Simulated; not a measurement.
### C(111) slab, H on the bottom face (63 atoms): cheaper and dearer calculations compared

The cell holds 63 atoms: 54 C and 9 H. Cell: a = 7.567 Å, b = 7.567 Å, c = 17.724 Å, α = 90.0°, β = 90.0°, γ = 120.0°. It derives from C (diamond-structure). diamond-structure C (a = 3.567 A), (111) slab of 6 atomic planes, 3 x 3 surface cells, H on the broken bonds of the bottom face, 12 A of vacuum; displaced by a Gaussian of 0.02 A. Regions: slab, 54 atoms (54 C); hydrogen, 9 atoms (9 H). Vacuum lies along c.

| Item | Value |
| --- | --- |
| method | Kohn-Sham DFT, PBE+D3(BJ), PAW (set soft_2), plane waves (and 4 further levels or steps) |
| program | unnamed code |
| settings of one run | cutoff 420 eV, 2×2×1 k-mesh, Gaussian occupations, smearing width 0.025 eV, threads 4, repeats 1×1×1 |
| cost | 7 runs, 4.1 min in all on 4 threads of Arm Neoverse V2, shared host (the runs of this entry) |
| notes | The program’s warnings: xc potential rough in thin density. 12 levels are partly filled, by over 2 % (on the run’s k-points): at this level the cell shows no clear gap. Levels of broken or missing bonds inside a gap of the host would look the same. The geometry was built by rule, was displaced at random and isn’t relaxed at this level: its force components are 1.6 eV/Å r.m.s. The main run has no spin polarisation, so any moments at edges, vacancies or dangling bonds can’t form in it. The electron count is odd and the run has no spin polarisation. |
| free energy per atom | -217.0508 eV/atom |
| r.m.s. force component | 1.609 eV/Å |
| wall time of the 7 DFT runs | 4.1 min |

Tightening the reference moves its forces by 9.0e-4 % with the preset high at the same cutoff, within the tolerance. No finished run tests a higher cutoff or a denser k-mesh on its own, so convergence there is open, and in a cell without a clear gap sampling can be the largest error. Of the other numerical variants, Γ point alone (9.3 %) lies over 1 %. Among the changes of functional, dispersion, potentials or spin set against this reference, functional BLYP+D3(BJ) moves the forces most, by 94 meV/Å r.m.s. (5.9 %).

[Hosts, paths, dates, database ids (printed as entryN), source tags and the programs' standing remarks are cut or masked in the printed files.]
